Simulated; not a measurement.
# 1T-PtSe2 monolayer in a perpendicular field, part 2 of 4

What dipole does a perpendicular field induce in the 1T-PtSe2 monolayer, and does the gap follow? A positive field points along +c.

Plane-wave DFT, PBE-D3(BJ), built-in PAW (set soft_1); PAW set soft_1 (the session's first sound run).

So far. Step 2 (Relaxation): The lattice constant a goes from 3.750 to 3.707 Å.

## (3) Single point, field 0

A sawtooth potential applies the field, turning back in the middle of the vacuum. With the dipole correction the typed value is the field outside the slab. The induced dipole is small, so the SCF threshold is tight.

The cell differs from the one that the last finished run ended in (c 35.568 → 20.649 Å).

input.yaml

```yaml
crystal:
  lattice:
    - [3.7067057009, 0.0, 0.0]
    - [-1.8533528505, 3.2101013013, 0.0]
    - [0.0, 0.0, 20.6490086157]
  atoms:
    - { symbol: Se, position: [0.6666666667, 0.3333333333, 0.4358562761] }
    - { symbol: Pt, position: [0.0, 0.0, 0.5] }
    - { symbol: Se, position: [0.3333333333, 0.6666666667, 0.5641437239] }
kpoints:
  mp_grid: { grid: [12, 12, 1] }
  band_path:
    path: [[0, 0, 0], [0.5, 0, 0], [0.33333333, 0.33333333, 0], [0, 0, 0]]
    npoints: 16
hamiltonian:
  xc: pbe
  dispersion: d3bj
  pseudopotentials: { kind: paw, paw: { folder: soft_1 } }
scf:
  occupations: { method: fermi_dirac, width: 0.02585 }
  convergence: { dr2_threshold: 1.0e-10 }
efield:
  axis: 3
  dipole_correction: true
  ramp_position: 0.97
  ramp_width: 0.06
  amplitude: 0
output:
  dos: { projected: true, e_range: [-6, 5] }
  bader: true
  write_potential: true
  write_density: true
  volumetric_format: npy
  elf: true
```

On the command line:

```sh
$ dft run input.yaml --threads 4 --pin off --max-ram 6144MiB --backend cpu --events-out ev --progress --plain --runs-dir out
```

Numbers of over 12 decimals in the logs are rounded to 6 here.

The program printed:

```text
[...]
Crystal: 3 atoms, lattice volume = 245.701 Å³
Basis set: ecut = 420 eV, 4821 PW (Γ)
Bands: 30, of which v1, the nominal top of the filled ones, is band 25 counted from 1 (24 counted from 0)
Symmetry: 6 space group operations
k-points: 19 of 144 (time reversal used)
[...]
SCF iter   1: F=—  HF=-23465.760108 eV  |F-HF|=—  |Δ(HF+E_count)|=         —  Δρ=4.05e-2  dr2=4.42e0  ethr=3.10e-3  p=0.000 e·Å  D=3.95e-14 V/Å  ΔV_dip=-0.00 eV  dr2_dipole=3.87e-9  V_vac-E_F(+/−)=4.82/4.82 eV  ⟨swp⟩=8.4  Hψ=2709  notcnv=0
efield: sawtooth ramp at fractional position 0.9700 (set: `efield.ramp_position`, or a place that a band, a saddle search or an elastic batch's reference lends), width 0.0600; the density the first Hamiltonian is built on has a dipole p = 0.000 e·Å; the dipole correction subtracts the counter field D = 3.95e-14 V/Å, which shifts the + side's vacuum level by -0.00 eV against the − side's; the planar-averaged density in the ramp window peaks in size at 8.3e-6 e/Å³
[...]
SCF iter   2: F=—  HF=-23465.385816 eV  |F-HF|=—  |Δ(HF+E_count)|=   3.74e-1  Δρ=2.16e-2  dr2=2.27e0  ethr=3.10e-3  p=0.000 e·Å  D=1.79e-5 V/Å  ΔV_dip=-0.00 eV  dr2_dipole=1.60e-9  V_vac-E_F(+/−)=5.61/5.61 eV  ⟨swp⟩=3.1  Hψ=1411  notcnv=0  defer=19
[...]
SCF iter  12: F=-23464.959346 eV  HF=-23464.959346 eV  |F-HF|=1.46e-11  |Δ(HF+E_count)|=  3.38e-10  Δρ=8.13e-8  dr2=2.40e-11  ethr=1.00e-12  p=-0.000 e·Å  D=-2.12e-7 V/Å  ΔV_dip=0.00 eV  dr2_dipole=5.93e-13  V_vac-E_F(+/−)=4.95/4.95 eV  ⟨swp⟩=10.1  Hψ=1862  notcnv=0
SCF 1 converged in 12 iterations: F = -23464.959346 eV  dr2 = 2.40e-11
[...]
NSCF: frozen V_eff on 49 k-points
efield: sawtooth ramp at fractional position 0.9700 (kept from the solve that this one continues, or follows in the run), width 0.0600; the density the first Hamiltonian is built on has a dipole p = -0.000 e·Å; the dipole correction subtracts the counter field D = -2.12e-7 V/Å, which shifts the + side's vacuum level by +0.00 eV against the − side's; the planar-averaged density in the ramp window peaks in size at 8.5e-6 e/Å³
WARN: The output density's exchange-correlation potential varies sharply where the density is thin. Do not read a vacuum level from v_tot or v_xc, or from such a field of the output density. On a cell that repeats whose density bears no net charge and no dipole along the vacuum's axis use v_es (v_loc + v_h of the components); under efield.dipole_correction with no amplitude use v_es + v_field, which holds any externa [...]
SCF converged after 12 iterations
Free energy (F): -23464.959346 eV
[...]
Internal energy: -23464.959346 eV  (E = F + TS)
E sigma→0 (E₀):  -23464.959346 eV
Fermi energy:    -0.611595 eV
Dipole field:    D = -0.000001 V/Å  (p = -0.000002 e·Å, saw-weighted, corrected)
Work function:   Φ+ = 4.9538 eV   Φ− = 4.9538 eV
Levels:          The Fermi level and band energies are counted from a zero that moves with the ramp; work functions are not
[...]
--- Band table (eV; the first three rows and the last of 19) ---
  k-point 0: bands = [... 21 lower, -2.6147, -1.9846, -1.3106, -1.3106, 1.6520, 1.6520, 3.1936, 3.9178, ... 1 higher]
  k-point 1: bands = [... 21 lower, -2.8543, -1.8534, -1.3711, -1.3066, 1.1525, 1.5381, 3.4504, 4.0444, ... 1 higher]
  k-point 2: bands = [... 21 lower, -3.3021, -1.5990, -1.5138, -1.3771, 0.3231, 1.3316, 3.9884, 4.3283, ... 1 higher]
  k-point 18: bands = [... 21 lower, -3.8425, -3.6201, -2.2915, -2.2915, 0.4647, 0.4647, 4.7317, 6.8007, ... 1 higher]
--- Bader charges: 3 sites ---
  site symbol  charge [e]  shift [e]
     0     Se     -0.0586     0.0020
     1     Pt      0.1171     0.0040
     2     Se     -0.0586     0.0020
  estimated error of the sums over rays = 7.4e-4 e
```

It took 11 s on 4 threads of AMD EPYC 7R13 (Zen 3), shared host; peak memory 0.66 GiB.

Reading the cycles: dr2 is the Hartree energy of the density residual (eV), the measure of convergence; HF is the Harris–Foulkes estimate of the energy, which meets the free energy F at convergence.

This step gave:

- gap on the k-mesh: 1.378 eV
- dipole along the normal: -1.56e-6 e·Å
- gap along the path: 1.361 eV
- smallest direct gap along the path: 1.579 eV
- ionisation energy, upper face: 5.648 eV
- electron affinity, upper face: 4.287 eV
- gap, the smaller of path and mesh: 1.361 eV

Running mean over a fixed 2.7 Å (it still follows the layers) of the planar mean; the ramp of the sawtooth is left out. The electron's electrostatic potential energy less the Fermi level by z:

z (Å), electron's electrostatic potential energy less the Fermi level (eV) and a bar from the least value:
```
      3.0       4.95 ##############################
      3.5       4.95 ##############################
      4.0       4.95 ##############################
      4.5       4.95 ##############################
      5.0       4.95 ##############################
      5.5       4.94 ##############################
      6.0       4.91 ##############################
      6.5       4.75 ##############################
      7.0       4.12 ############################
      7.5       2.87 #########################
      8.0       1.43 ######################
      8.5      -0.85 ################
      9.0      -3.87 #########
      9.5      -6.54 ###
     10.0      -7.62 
     10.5      -7.70 
     11.0      -7.05 ##
     11.5      -4.76 #######
     12.0      -1.71 ##############
     12.5       0.86 ####################
     13.0       2.48 ########################
     13.5       3.77 ###########################
     14.0       4.65 #############################
     14.5       4.88 ##############################
     15.0       4.94 ##############################
     15.5       4.95 ##############################
     16.0       4.95 ##############################
     16.5       4.95 ##############################
     17.0       4.95 ##############################
     17.5       4.95 ##############################
```

The density of states has structure finer than the step of the table below, so its rows give means over 0.25 eV, whole bins alone (the curve runs from -6 to 2.66 eV). Peaks (eV: height): -5.830: 14.4, -5.560: 17.3, -4.400: 7.33, -4.290: 15.0, -2.970: 16.9, 0.920: 6.53, 1.530: 5.33.

Density of states against energy, zero at the Fermi level of the run, which the smearing sets inside the gap; means over each step:

| energy (eV) | density of states (states/eV a cell) |
| --- | --- |
| -5.75 | 4.62 |
| -5.50 | 8.40 |
| -5.25 | 3.00 |
| -5.00 | 2.55 |
| -4.75 | 1.37 |
| -4.50 | 4.09 |
| -4.25 | 5.46 |
| -4.00 | 2.26 |
| -3.75 | 2.95 |
| -3.50 | 0.871 |
| -3.25 | 0.676 |
| -3.00 | 7.87 |
| -2.75 | 2.51 |
| -2.50 | 1.24 |
| -2.25 | 1.69 |
| -2.00 | 3.88 |
| -1.75 | 2.37 |
| -1.50 | 2.93 |
| -1.25 | 3.10 |
| -1.00 | 3.83 |
| -0.75 | 2.33 |
| -0.50 | 0 |
| -0.25 | 0 |
| 0.00 | 0 |
| 0.25 | 0 |
| 0.50 | 0 |
| 0.75 | 1.18 |
| 1.00 | 3.89 |
| 1.25 | 2.07 |
| 1.50 | 4.29 |
| 1.75 | 3.30 |
| 2.00 | 1.12 |
| 2.25 | 0.218 |
| 2.50 | 0 |

Projected DOS per atom over height of the atomic layer and energy from the Fermi level. Layers: Se Pt Se from below.

Ten even steps from '_' (0.00 states/eV) to '@' (3.96 states/eV), each cell a mean:
```
______
______
--::--
......
::::::
______
______
______
..__..
--..--
::::::
::::::
......
..--..
..@@..
__..__
__++__
::**::
..--..
..--..
--%%--
::++::
```
Columns: height of the atomic layer (Å) from 9 to 11.6; rows upwards: energy from the Fermi level (eV) from -5.96 to 2.59.

The electronic bands at the labelled points (eV, zero at the Fermi level of the run, which the smearing sets inside the gap):

| point | band 22 | band 23 | band 24 | band 25 | band 26 | band 27 | band 28 | band 29 |
| --- | --- | --- | --- | --- | --- | --- | --- | --- |
| Γ | -2.00 | -1.37 | -0.70 | -0.70 | 2.26 | 2.26 | 3.81 | 4.53 |
| halfway | -2.95 | -1.32 | -1.05 | -1.00 | 0.68 | 1.85 | 4.83 | 5.23 |
| M | -3.00 | -2.66 | -2.49 | -2.17 | 1.71 | 2.00 | 3.97 | 5.46 |
| halfway | -3.06 | -3.02 | -1.95 | -1.68 | 1.21 | 1.54 | 4.75 | 6.55 |
| K | -3.23 | -3.01 | -1.68 | -1.68 | 1.08 | 1.08 | 5.34 | 7.41 |
| halfway | -2.97 | -1.60 | -1.41 | -0.79 | 1.03 | 1.15 | 5.50 | 5.53 |
| Γ | -2.00 | -1.37 | -0.70 | -0.70 | 2.26 | 2.26 | 3.81 | 4.53 |

Electrostatic potential energy in the ca plane at fractional y = 0.000, with atoms of Pt within 0.2 Å of it. With pseudopotentials it is smooth inside the atoms' cores, unlike the true potential.

Ten even steps from '0' (-40 eV) to '9' (4 eV), each cell a mean:
```
99999999999999999999971000179999999999999999
99999999999999999999984101589999999999999999
99999999999999999999988666889999999999999999
99999999999999999998888888888899999999999999
99999999999999999998778999877899999999999999
99999999999999999998888999888899999999999999
99999999999999999999888878888999999999999999
99999999999999999999986323789999999999999999
99999999999999999999982000289999999999999999
99999999999999999999970000079999999999999999
```
Columns run along c (16.0 Å, from fractional 0.08 to 0.86 of the cell; values clipped at the 3rd and 97th percentile), rows up along a (3.7 Å). Atoms in or near the plane, at fractional coordinates: Pt at (0.50, 0.00).

Valence density in the ca plane at fractional y = 0.000, with atoms of Pt within 0.2 Å of it. It is the smooth field of the valence electrons, not physical close to the nuclei.

Ten steps, logarithmic in the rise over the least value, from '0' (0 e/Å³) to '9' (11 e/Å³), each cell a mean:
```
00000000000000000001237999631000000000000000
00000000000000000001235777531100000000000000
00000000000000000011223444322110000000000000
00000000000000000012222222222210000000000000
00000000000000000012332222233210000000000000
00000000000000000012232222232210000000000000
00000000000000000012223333322110000000000000
00000000000000000001224565422100000000000000
00000000000000000001136898631100000000000000
00000000000000000000247999741000000000000000
```
Columns run along c (16.0 Å, from fractional 0.08 to 0.86 of the cell), rows up along a (3.7 Å). Atoms in or near the plane, at fractional coordinates: Pt at (0.50, 0.00).

ELF in the ca plane at fractional y = 0.000, with atoms of Pt within 0.2 Å of it. It is the smooth field of the valence electrons, not physical close to the nuclei.

Values, 6 rows by 16 columns, each cell a mean:
```
0.00 0.00 0.00 0.00 0.00 0.00 0.04 0.23 0.52 0.47 0.18 0.03 0.00 0.00 0.00 0.00
0.00 0.00 0.00 0.00 0.00 0.05 0.26 0.42 0.33 0.34 0.41 0.20 0.03 0.00 0.00 0.00
0.00 0.00 0.00 0.00 0.01 0.15 0.57 0.63 0.30 0.38 0.65 0.49 0.09 0.00 0.00 0.00
0.00 0.00 0.00 0.00 0.01 0.12 0.50 0.60 0.31 0.38 0.61 0.43 0.07 0.00 0.00 0.00
0.00 0.00 0.00 0.00 0.00 0.02 0.15 0.32 0.38 0.35 0.30 0.11 0.01 0.00 0.00 0.00
0.00 0.00 0.00 0.00 0.00 0.00 0.03 0.24 0.56 0.52 0.18 0.02 0.00 0.00 0.00 0.00
```
Columns run along c (16.0 Å, from fractional 0.08 to 0.86 of the cell), rows up along a (3.7 Å). Atoms in or near the plane, at fractional coordinates: Pt at (0.50, 0.00).

The gap is 1.36 eV, with the valence edge 5.65 eV and the conduction edge 4.29 eV under the upper vacuum level. Spin-orbit coupling, left out in this run, matters for the bands of elements this heavy.

## (4) Atoms held, field 0.03 V/Å

input.yaml, as its differences from that of step 3:

```diff
@@ -26,6 +26,4 @@
   ramp_width: 0.06
-  amplitude: 0
+  amplitude: 0.03
 output:
-  dos: { projected: true, e_range: [-6, 5] }
-  bader: true
   write_potential: true
@@ -33,2 +31 @@
   volumetric_format: npy
-  elf: true
```

The program printed:

```text
[...]
Crystal: 3 atoms, lattice volume = 245.701 Å³
Basis set: ecut = 420 eV, 4821 PW (Γ)
Bands: 30, of which v1, the nominal top of the filled ones, is band 25 counted from 1 (24 counted from 0)
Symmetry: 6 space group operations
k-points: 19 of 144 (time reversal used)
[...]
k-point 0: bands = [... 21 lower, -2.6148, -1.9846, -1.3106, -1.3106, 1.6519, 1.6519, 3.1905, 3.9141, ... 1 higher]
  k-point 1: bands = [... 21 lower, -2.8543, -1.8534, -1.3711, -1.3066, 1.1525, 1.5380, 3.4457, 4.0425, ... 1 higher]
  k-point 2: bands = [... 21 lower, -3.3022, -1.5991, -1.5138, -1.3772, 0.3231, 1.3315, 3.9771, 4.3355, ... 1 higher]
  k-point 18: bands = [... 21 lower, -3.8426, -3.6201, -2.2926, -2.2906, 0.4640, 0.4652, 4.7316, 6.7936, ... 1 higher]
[key lines of the parts left out:]
SCF converged after 12 iterations
Free energy (F): -23464.959492 eV
Fermi energy:    -0.611652 eV
Dipole field:    D = 0.007174 V/Å  (p = 0.009741 e·Å, saw-weighted, corrected)
```

Elapsed: 5.2 s, on 4 threads; peak memory 0.59 GiB; 20 s of CPU time.

The dipole is 0.00974 e·Å, and the gap 1.361 eV.

## (5) Atoms held, field -0.03 V/Å

input.yaml, as its differences from that of step 4:

```diff
@@ -26,3 +26,3 @@
   ramp_width: 0.06
-  amplitude: 0.03
+  amplitude: -0.03
 output:
```

The program printed:

```text
[...]
Crystal: 3 atoms, lattice volume = 245.701 Å³
Basis set: ecut = 420 eV, 4821 PW (Γ)
Bands: 30, of which v1, the nominal top of the filled ones, is band 25 counted from 1 (24 counted from 0)
Symmetry: 6 space group operations
k-points: 19 of 144 (time reversal used)
[...]
k-point 0: bands = [... 21 lower, -2.6148, -1.9846, -1.3106, -1.3106, 1.6519, 1.6519, 3.1905, 3.9141, ... 1 higher]
  k-point 1: bands = [... 21 lower, -2.8543, -1.8534, -1.3711, -1.3066, 1.1525, 1.5380, 3.4457, 4.0425, ... 1 higher]
  k-point 2: bands = [... 21 lower, -3.3022, -1.5991, -1.5138, -1.3772, 0.3231, 1.3315, 3.9771, 4.3355, ... 1 higher]
  k-point 18: bands = [... 21 lower, -3.8426, -3.6201, -2.2926, -2.2906, 0.4640, 0.4652, 4.7316, 6.7936, ... 1 higher]
[key lines of the parts left out:]
SCF converged after 12 iterations
Free energy (F): -23464.959492 eV
Fermi energy:    -0.611652 eV
Dipole field:    D = -0.007173 V/Å  (p = -0.009740 e·Å, saw-weighted, corrected)
```

Elapsed: 5.2 s, on 4 threads; peak memory 0.59 GiB; 20 s of CPU time.

The dipole is -0.00974 e·Å, and the gap 1.361 eV.

## (6) Atoms held, field 0.15 V/Å

input.yaml, as its differences from that of step 5:

```diff
@@ -24,5 +24,5 @@
   dipole_correction: true
-  ramp_position: 0.97
-  ramp_width: 0.06
-  amplitude: -0.03
+  ramp_position: 0.9467
+  ramp_width: 0.1065
+  amplitude: 0.15
 output:
```

The program printed:

```text
[...]
Crystal: 3 atoms, lattice volume = 245.701 Å³
Basis set: ecut = 420 eV, 4821 PW (Γ)
Bands: 30, of which v1, the nominal top of the filled ones, is band 25 counted from 1 (24 counted from 0)
Symmetry: 6 space group operations
k-points: 19 of 144 (time reversal used)
[...]
k-point 0: bands = [... 21 lower, -2.6164, -1.9856, -1.3118, -1.3118, 1.6508, 1.6508, 3.1148, 3.8176, ... 1 higher]
  k-point 1: bands = [... 21 lower, -2.8557, -1.8549, -1.3722, -1.3078, 1.1513, 1.5368, 3.3351, 3.9857, ... 1 higher]
  k-point 2: bands = [... 21 lower, -3.3034, -1.6025, -1.5130, -1.3784, 0.3218, 1.3303, 3.7774, 4.4258, ... 1 higher]
  k-point 18: bands = [... 21 lower, -3.8438, -3.6213, -2.2979, -2.2877, 0.4606, 0.4662, 4.7294, 6.7547, ... 1 higher]
[key lines of the parts left out:]
SCF converged after 12 iterations
Free energy (F): -23464.962999 eV
Fermi energy:    -0.612926 eV
Dipole field:    D = 0.035873 V/Å  (p = 0.048710 e·Å, saw-weighted, corrected)
```

It took 5.7 s on 4 threads; peak memory 0.57 GiB; 21 s of CPU time.

The dipole is 0.0487 e·Å, and the gap 1.361 eV.

## (7) Single point, field 0.25 V/Å

input.yaml, as its differences from that of step 6:

```diff
@@ -26,3 +26,3 @@
   ramp_width: 0.1065
-  amplitude: 0.15
+  amplitude: 0.25
 output:
```

The program printed:

```text
[...]
Crystal: 3 atoms, lattice volume = 245.701 Å³
Basis set: ecut = 420 eV, 4821 PW (Γ)
Bands: 30, of which v1, the nominal top of the filled ones, is band 25 counted from 1 (24 counted from 0)
Symmetry: 6 space group operations
k-points: 19 of 144 (time reversal used)
[...]
k-point 0: bands = [... 21 lower, -2.6195, -1.9876, -1.3142, -1.3142, 1.6485, 1.6485, 2.9604, 3.6316, ... 1 higher]
  k-point 1: bands = [... 21 lower, -2.8584, -1.8577, -1.3742, -1.3102, 1.1489, 1.5345, 3.1344, 3.8394, ... 1 higher]
  k-point 2: bands = [... 21 lower, -3.3058, -1.6086, -1.5120, -1.3808, 0.3193, 1.3280, 3.5104, 4.3475, ... 1 higher]
  k-point 18: bands = [... 21 lower, -3.8462, -3.6235, -2.3037, -2.2866, 0.4564, 0.4656, 4.7252, 6.7093, ... 1 higher]
[key lines of the parts left out:]
SCF converged after 12 iterations
Free energy (F): -23464.969495 eV
Fermi energy:    -0.615433 eV
Dipole field:    D = 0.059810 V/Å  (p = 0.081211 e·Å, saw-weighted, corrected)
```

Wall time 5.8 s (4 threads); peak memory 0.6 GiB.

The dipole is 0.0812 e·Å, and the gap 1.361 eV.

## (8) Single point, field -0.25 V/Å

input.yaml, as its differences from that of step 7:

```diff
@@ -26,4 +26,6 @@
   ramp_width: 0.1065
-  amplitude: 0.25
+  amplitude: -0.25
 output:
+  dos: { projected: true, e_range: [-6, 5] }
+  bader: true
   write_potential: true
@@ -31 +33,2 @@
   volumetric_format: npy
+  elf: true
```

The program printed:

```text
[...]
Crystal: 3 atoms, lattice volume = 245.701 Å³
Basis set: ecut = 420 eV, 4821 PW (Γ)
Bands: 30, of which v1, the nominal top of the filled ones, is band 25 counted from 1 (24 counted from 0)
Symmetry: 6 space group operations
k-points: 19 of 144 (time reversal used)
[...]
k-point 2: bands = [... 21 lower, -3.3062, -1.6090, -1.5124, -1.3812, 0.3189, 1.3276, 3.5102, 4.3476, ... 1 higher]
  k-point 18: bands = [... 21 lower, -3.8466, -3.6239, -2.3041, -2.2870, 0.4560, 0.4653, 4.7248, 6.7089, ... 1 higher]
--- Bader charges: 3 sites ---
  site symbol  charge [e]  shift [e]
     0     Se     -0.0403     0.0020
     1     Pt      0.1171     0.0040
     2     Se     -0.0768     0.0020
  estimated error of the sums over rays = 3.6e-4 e
[key lines of the parts left out:]
SCF converged after 12 iterations
Free energy (F): -23464.969495 eV
Fermi energy:    -0.615826 eV
Dipole field:    D = -0.059810 V/Å  (p = -0.081211 e·Å, saw-weighted, corrected)
```

Elapsed: 11 s, on 4 threads; peak memory 0.64 GiB.

The dipole is -0.0812 e·Å, and the gap 1.361 eV.

[end of part 2 of 4]

[Logs are printed without paths, hosts, clocks, repeated set-up lines and the standing remarks that a program may print on its own settings, such as how far it seeks lower states.]

[Hosts, paths, dates, database ids (printed as entryN), source tags and the programs' standing remarks are cut or masked in the printed files.]

[Maps of the electrostatic potential energy from the program leave out the sawtooth potential of an applied field or a dipole correction, so their vacuum need not be flat; planar profiles and work functions include it.]

[The density of states shown here was stored with 400 of the rows of the run's finer table, so its peaks can read low, often by over a quarter, or be missed, and its means over a window can be off by a tenth or more.]
